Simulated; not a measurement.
```
The 1T-PbSTe bilayer (AA) between two gates
1.0
     3.78053    0.00000    0.00000
    -1.89027    3.27404    0.00000
     0.00000    0.00000   49.26427
Te Pb S
2 2 2
Direct
  0.66667 0.33333 0.39379
  0.66667 0.33333 0.52025
  0.00000 0.00000 0.44146
  0.00000 0.00000 0.57492
  0.33333 0.66667 0.47679
  0.33333 0.66667 0.60621
# method: plane-wave DFT, PBE-D3(BJ), built-in PAW (and 2 further levels or steps)
# program: unnamed code
# settings of one run: cutoff 420 eV, 24×24×1 k-mesh, Fermi-Dirac occupations, smearing width 0.02585 eV, 2 layers, stack 1T-PbSTe bilayer (AA), gates two, opposite, displacement field 0, PAW set soft 2, distance from the layer to a gate 4.5 Å
# cost: 9 runs, 13 min in all on 4 threads of AMD EPYC 9R14 (Zen 4), shared host (the runs of this entry)
# notes: The program’s warnings: xc potential rough in thin density. Spin-orbit coupling is left out, which matters for the bands of elements this heavy.
# gap with uncharged gates: none
# electrostatic distance between the gates: 6.84 Å
# geometric distance between the gates: 19.5 Å
# gap at 5.43 V/nm: none
```

[Logs are printed without paths, hosts, clocks, repeated set-up lines and the standing remarks that a program may print on its own settings, such as how far it seeks lower states.]

[Hosts, paths, dates, database ids (printed as entryN), source tags and the programs' standing remarks are cut or masked in the printed files.]

[Maps of the electrostatic potential energy from the program leave out the sawtooth potential of an applied field or a dipole correction, so their vacuum need not be flat; planar profiles and work functions include it.]
